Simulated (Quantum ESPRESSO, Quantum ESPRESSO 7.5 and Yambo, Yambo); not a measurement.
## How the form of the self-energy moves the gap of BaBr2 (1T monolayer)

Aim: compare treatments of exchange, screening and correlation for the gap of BaBr2 (1T monolayer).

Main program and level: Quantum ESPRESSO 7.5 and Yambo 5.3.0; PBE and many-body steps on it, plane waves.

## Step 1: Starting point

The cell holds 3 atoms: 1 Ba and 2 Br. Cell: a = 4.968 Å, b = 4.968 Å, c = 17.000 Å, α = 90.0°, β = 90.0°, γ = 120.0°. Vacuum lies along c.

The structure was relaxed with PBE. The runs that relaxed it are not among those shown. Spin-orbit coupling is left out unless a step names it.

## Step 2: Empty states on the mesh, 6×6×1 mesh, 313 bands

This step: Quantum ESPRESSO 7.5; DFT, PBE, plane waves, norm-conserving pseudopotentials.

The sums over transitions need many empty states on a uniform mesh; this step solves for them.

File pw.in:

```
&control
  calculation = 'nscf'
  prefix = 'x'
  outdir = 'o'
  pseudo_dir = 'pseudo'
/
&system
  ibrav = 0
  nat = 3
  ntyp = 2
  ecutwfc = 76.0
  nbnd = 313
  force_symmorphic = .true.
/
&electrons
  conv_thr = 1e-9
  electron_maxstep = 80
  diago_full_acc = .true.
  diago_thr_init = 5e-6
/
ATOMIC_SPECIES
  Ba 137.33 Ba.upf
  Br 79.904 Br.upf
CELL_PARAMETERS angstrom
  4.9675315101 -0.0000000000 0.0000000000
  -2.4837657550 4.3020084819 0.0000000000
  0.0000000000 0.0000000000 17.0000000000
ATOMIC_POSITIONS crystal
  Ba 0.0000000000 0.0000000000 0.5000000000
  Br 0.3333333333 0.6666666667 0.5907290675
  Br 0.6666666667 0.3333333333 0.4092709325
K_POINTS automatic
  6 6 1 0 0 0
```

Started as:

```
$ OMP_NUM_THREADS=1 mpirun -n 4 pw.x -nk 4 -in pw.in > pw.out
```

Output:

```text
Program PWSCF v.7.5 starts

     This program is part of the open-source Quantum ESPRESSO suite
     for quantum simulation of materials; please cite
         "P. Giannozzi et al., J. Phys.:Condens. Matter 21 395502 (2009);
         "P. Giannozzi et al., J. Phys.:Condens. Matter 29 465901 (2017);
         "P. Giannozzi et al., J. Chem. Phys. 152 154105 (2020);
     in publications or presentations arising from this work. More details at

     Atomic positions and unit cell read from directory:
     o/x.save/

     Message from routine setup:
[...]
49.8264

          k = 0.0000 0.3849 0.0000 ( 27412 PWs)   bands (ev):

[...]
15.6071  15.9305  16.1136  16.2924  16.3741  16.5817  16.6718  17.0817
     [... 28 further rows ...]
    48.4995  48.5099  48.8074  48.9000  49.0585  49.1370  49.2750  49.3215
    49.3369

          k = 0.0000-0.5774 0.0000 ( 27424 PWs)   bands (ev):

     [... further k-points ...]

     highest occupied, lowest unoccupied level (ev):    -3.7570    1.2332

     XML data file, pseudopotentials, collected wavefunctions

=------------------------------------------------------------------------------=
   JOB DONE.
=------------------------------------------------------------------------------=
```

Wall time 3.9 min (4 MPI ranks of Arm Neoverse V2, shared host); peak memory 3.2 GiB; 15 min of CPU time.

Numbers from this step:

```
gap                                                           : 4.990 eV
k of the valence top                                          : 0.1667, 0.1667, 0
k of the conduction bottom                                    : 0, 0, 0
least direct gap                                              : 5.067 eV
k points computed                                             : 7
lowest point of the top converged band, above the valence top : 52.6714 eV
```

On this mesh the gap is 4.990 eV.

The density comes from a self-consistent run that is not shown.

## Step 3: Conversion and set-up

This step: Yambo 5.3.0; conversion and set-up on PBE, plane waves, norm-conserving pseudopotentials.

The states are converted to the many-body program's format and the q mesh is built.

Started as:

```
$ (cd o/x.save; p2y > p2y.log; mv SAVE ../..); yambo > setup.log
```

Output:

```text
 Yambo, version 5.3.0

 [02] CORE Variables Setup
 =========================

  [02.01] Unit cells
  ==================

  Cell kind             :  HCP
  Atoms in the cell     :  Ba  Br
  number of Ba atoms    :  1
  number of Br atoms    :  2

  List of atomic masses
  Mass of Ba    :  137.3300
  Mass of Br    :  79.90400

  List of atomic coordinates    : [cc]
  Ba1       :   0.00000   0.00000  16.06267  order 1
  Br1       : -0.40637E-09   5.4197       18.977      order 2
  Br2       :   4.69364   2.70987  13.14797  order 3

[...]
BZ  Q-points                                      :   36

 K/Q-points units:
 rlu = crystal or reduced units; cc = cartesian coordinates; iku = interal k-units

 Q [1]          [rlu]:  0.000000  0.000000  0.000000
 Q [2]          [rlu]: -0.14396E-16  0.16667       0.0000
 Q [3]          [rlu]: -0.28793E-16  0.33333       0.0000
 Q [4]          [rlu]:  0.43189E-16 -0.50000       0.0000
 Q [5]          [rlu]:  0.166667  0.166667  0.000000
 Q [6]          [rlu]:  0.166667  0.333333  0.000000
 Q [7]          [rlu]:  0.333333  0.333333  0.000000

  [03.01] X indexes
  =================

   [03.01.01] Sigma indexes
   ========================

 [06] Game Over & Game summary
```

## Step 4: G0W0, Godby-Needs plasmon pole

G0W0 replaces the xc potential by the self-energy, built once from these orbitals. Only a window of levels is corrected, while the sums run over the empty bands that the input names.

This step: G0W0 on PBE, plane waves, norm-conserving pseudopotentials.

File gw2.in:

```
HF_and_locXC
gw0
dyson
ppa
em1d
rim_cut
rim_w
RandQpts= 3000000
RandGvec= 100 RL
CUTGeo= "slab z"
RandGvecW= 9 RL
EXXRLvcs= 76 Ry
VXCRLvcs= 304 Ry
Chimod= "HARTREE"
% BndsRnXp
 1 | 157 |
%
NGsBlkXp= 5.5 Ry
% LongDrXp
 1 | 1 | 0 |
%
% GbndRnge
 1 | 157 |
%
DysSolver= "n"
ExtendOut
PPAPntXp= 27.21138 eV
% QPkrange
 5 | 5 | 21 | 24 |
 1 | 1 | 21 | 24 |
%
```

Started as:

```
$ OMP_NUM_THREADS=1 mpirun -n 4 yambo -F gw2.in -J gw2 -C gw2 > gw2.log
```

Output:

```text
 Yambo, version 5.3.0

 [02] CORE Variables Setup
 =========================

  [... cell, symmetries and grids as in the set-up ...]

  [02.05] Energies & Occupations
  ==============================

  [X] === General ===
  [X] Electronic Temperature                        :  0.000000  0.000000 [eV K]
  [X] Bosonic    Temperature                        :  0.000000  0.000000 [eV K]
  [X] Finite Temperature mode                       : no
  [X] El. density                                   :  0.12111E+24 [cm-3]
  [X] Fermi Level                                   : -3.757002 [eV]

  [X] === Gaps and Widths ===
  [X] Conduction Band Min                           :  4.990236 [eV]
  [X] Valence Band Max                              :  0.000000 [eV]
  [X] Filled Bands                                  :  22
  [X] Empty Bands                                   :   23  313
  [X] Direct Gap                                    :  5.067156 [eV]
  [X] Direct Gap localized at k                     :  1
  [X] Indirect Gap                                  :  4.990236 [eV]
  [X] Indirect Gap between kpts                     :   5   1
  [X] Last valence band width                       :  0.244754 [eV]
  [X] 1st conduction band width                     :  0.700031 [eV]

 [03] Transferred momenta grid and indexing
 ==========================================

 IBZ Q-points                                      :   7
 BZ  Q-points                                      :   36

 K/Q-points units:
 rlu = crystal or reduced units; cc = cartesian coordinates; iku = interal k-units

 Q [1]          [rlu]:  0.000000  0.000000  0.000000
 Q [2]          [rlu]: -0.14396E-16  0.16667       0.0000
 Q [3]          [rlu]: -0.28793E-16  0.33333       0.0000
 Q [4]          [rlu]:  0.43189E-16 -0.50000       0.0000
 Q [5]          [rlu]:  0.166667  0.166667  0.000000
 Q [6]          [rlu]:  0.166667  0.333333  0.000000
 Q [7]          [rlu]:  0.333333  0.333333  0.000000

 [04] Coloumb potential Random Integration (RIM)
 ===============================================

 Performing RIM of v_slab

  [04.01] RIM initialization
  ==========================

  * Diagonal components only detected *

  8 x (sBL volume)        :  0.022484 [a.u.]
  sBZ random points       :  3000000
  Points outside the sBZ  :  24000829
  RL volume               :  0.101177 [a.u.]
  Integrated volume       :  0.101174 [a.u.]

  [04.02] RIM integrals
  =====================

  Gamma point sphere radius             :  0.030246 [a.u.]
  Points outside the sphere             :  2398884
  [Int_sBZ(q=0) 1/q^2]*(Vol_sBZ)^(-1/3) =:  7.393225
                                 should be <:  7.795600

  Summary of Coulomb integrals for non-metallic bands |Q|[au] RIM/Bare

  Q [1] 0.100000E-4 0.948384 * Q [2] 0.128813 0.957322
  Q [5] 0.223110 1.011517 * Q [3] 0.257625 1.015262
  Q [6] 0.340806 1.015089 * Q [4] 0.386438 1.013054
  Q [7] 0.446220 1.010826
  Non-periodic chartesian directions : none
  Optical renormalization            :  32.12534 [au]
  Polarizability dimension           : length

 [05] Coloumb potential CutOffslab
 =================================

 Cut directionsZ
 Slab Cutoff:Z
 Symmetry test passed : yes

 [WARNING] [Xp] User bands 1-157 break level degeneracy

 [06] Dipoles
 ============

  [06.01] Setup: observables and procedures
  =========================================

  [WARNING] [x,Vnl] slows the Dipoles computation. To neglect it rename the ns.kb_pp file

 [07] Dynamic Dielectric Matrix (PPA)
 ====================================

 [WR./gw2//ndb.pp]---------------------------------------------------------------
  Brillouin Zone Q/K grids (IBZ/BZ)                :    7   36    7   36
  RL vectors                                       :   31647 [WF]
  Coulomb cutoff potential                         : slab z
  Electronic Temperature                           :  0.000000 [K]
  Bosonic    Temperature                           :  0.000000 [K]
[...]
BZ energy Double Grid                            : no
  BZ energy DbGd points                            : 0
  BZ Q point size factor                           : -1.000000
  X Optical Averaged directions                    : none

 [08] Local Exchange-Correlation + Non-Local Fock
 ================================================

 [VXC] Plane waves :  219137
 [EXS] Plane waves :  27371

 QP @ state[ 1 ] K range:  1  1
 QP @ state[ 1 ] b range:  21  24
 QP @ state[ 2 ] K range:   5   5
 QP @ state[ 2 ] b range:  21  24

 [xc] Functional : Perdew, Burke & Ernzerhof(X)+Perdew, Burke & Ernzerhof(C)
 [xc] LIBXC used to calculate xc functional
  PP Number of Atomic Species                      :  2
  NLCC RL compoments                               :  219137
  PP Number of Atomic Species                      :  2
  NLCC RL compoments                               :  219137

 [xc] E_xc :  -28.73559 [Ha]
      E_xc :  -57.47119 [Ry]

  Local XC kind (lXC) : Perdew, Burke & Ernzerhof(X)+Perdew, Burke & Ernzerhof(C)
  Non-Local XC kind (nlXC) : Hartree-Fock

  Corrections @ K [1] :  [eV]
 <21|nlXC|21> = -19.42545 -0.87138E-17 <21|lXC|21> = -14.26860  0.000000
 <22|nlXC|22> = -18.93269 -0.41667E-17 <22|lXC|22> = -13.72643  0.18882E-15
 <23|nlXC|23> = -2.960702  0.65001E-18 <23|lXC|23> = -6.145309  0.29503E-17
 <24|nlXC|24> = -4.406652  0.14037E-18 <24|lXC|24> = -8.965444  0.18882E-15

  Corrections @ K [5] :  [eV]
 <21|nlXC|21> = -19.02613 -0.43519E-17 <21|lXC|21> = -13.91117  0.18882E-15
 <22|nlXC|22> = -19.36736 -0.20604E-17 <22|lXC|22> = -14.15366 -0.70806E-16
 <23|nlXC|23> = -4.747105  0.24038E-18 <23|lXC|23> = -8.902189  0.11801E-16
 <24|nlXC|24> = -3.921116  0.45986E-18 <24|lXC|24> = -8.079324 -0.23602E-16

 [09] Dyson equation: Newton solver
 ==================================

  [09.01] RIM-W interpolation
  ===========================

  [WARNING] RIM-W works only for 2D semiconductors with slab cutoff
  Found compatible q grid: 2D
  q_min[ 1 ]:  0.16667      0.54366E-11   0.0000     [rlu]
   0.166667  0.083333  0.000000 [iku]
  q_min[ 2 ]:  0.44736E-11  0.16667       0.0000     [rlu]
   0.44736E-11  0.16667       0.0000     [iku]
  G-vectors :  13
  G-vectors loaded:  139
  Number of interpolated frequencies:  2

  Evaluating coefficients q = 0
  Evaluating coefficients q = 0

  [09.02] RIM-W integrals
  =======================

  8 x (sBL volume)        :  0.022484 [a.u.]
  sBZ random points       :  3000000
  Points outside the sBZ  :  24000829
  RL volume               :  0.101177 [a.u.]
  Integrated volume       :  0.101174 [a.u.]

  [09.03] RIM integrals
  =====================

  Comparison between head Wc = W - v averages: < Wc > [au] RIM-W/RIM

   < -Wc [Q = 1] > 0.881212E-2 0.542358E-5 * < -Wc [Q = 2] > 0.002502 0.002432
   < -Wc [Q = 3] > 0.571289E-3 0.564408E-3 * < -Wc [Q = 4] > 0.213766E-3 0.212178E-3
   < -Wc [Q = 5] > 0.794917E-3 0.784110E-3 * < -Wc [Q = 6] > 0.291784E-3 0.289389E-3
   < -Wc [Q = 7] > 0.147784E-3 0.147007E-3

  Comparison between head Wc = W - v averages: < Wc > [au] RIM-W/RIM

   < -Wc [G = 1,G`=0] > 0.881212E-2 0.542358E-5 * < -Wc [G = 2,G`=0] >-0.794821E-3  0.00000
   < -Wc [G = 3,G`=0] >-0.794892E-3  0.00000 * < -Wc [G = 4,G`=0] > 0.178730E-4  0.00000
   < -Wc [G = 5,G`=0] > 0.178820E-4  0.00000 * < -Wc [G = 6,G`=0] > 0.351209E-4  0.00000
   < -Wc [G = 7,G`=0] > 0.351051E-4  0.00000 * < -Wc [G = 8,G`=0] > 0.149247E-5  0.00000
   < -Wc [G = 9,G`=0] >-0.862508E-6  0.00000 * < -Wc [G = 10,G`=0] > 0.145999E-5  0.00000
   < -Wc [G = 11,G`=0] > 0.145752E-5  0.00000 * < -Wc [G = 12,G`=0] >-0.918499E-6  0.00000
   < -Wc [G = 13,G`=0] > 0.143527E-5  0.00000

 [10] G0W0 (W PPA)
 =================

 [  GW  ] Bands range     :    1  157
 [GW/PPA] G damping       :  0.100000 [eV]

 QP @ state[ 1 ] K range:  1  1
 QP @ state[ 1 ] b range:  21  24
 QP @ state[ 2 ] K range:   5   5
 QP @ state[ 2 ] b range:  21  24

  Sc/G bands                                       :    1  157
  Sc/G damping                                     :  0.100000 ev
  Sc bands terminator                              : no
  Sx RL components                                 :  27371

  QP @ state[ 1 ] K range                          :  1  1
  QP @ state[ 1 ] b range                          :  21  24
  QP @ state[ 2 ] K range                          :   5   5
  QP @ state[ 2 ] b range                          :  21  24
  GF energies kind                                 : Perdew, Burke & Ernzerhof(X)+Perdew, Burke & Ernzerhof(C)
  GF WF`s kind                                     : Perdew, Burke & Ernzerhof(X)+Perdew, Burke & Ernzerhof(C)
  Xs energies kind                                 : Perdew, Burke & Ernzerhof(X)+Perdew, Burke & Ernzerhof(C)
  Xs WF`s kind                                     : Perdew, Burke & Ernzerhof(X)+Perdew, Burke & Ernzerhof(C)

 [14] Game Over & Game summary
```

This step gave:

- G0W0 gap on the points computed: 8.614 eV
- starting gap on the mesh: 4.990 eV
- k of the valence top: 0.1667, 0.1667, 0
- k of the conduction bottom: 0, 0, 0
- least direct G0W0 gap on the computed points: 8.705 eV
- Z at the valence top: 0.8338
- Z at the conduction bottom: 0.8884

The gap on the mesh goes from 4.99 eV to 8.61 eV, a correction of +3.62 eV.

[end of part 1 of 2]

[Paths, hosts, dates, memory and timing lines, banners, echoed tables and standing remarks are left out of the program output.]

[Logs are printed without paths, hosts, clocks, repeated set-up lines and the standing remarks that a program may print on its own settings, such as how far it seeks lower states.]

[Runs of the session that timed out or met a known fault of the program may be left out.]

[Hosts, paths, dates, database ids (printed as entryN), source tags and the programs' standing remarks are cut or masked in the printed files.]
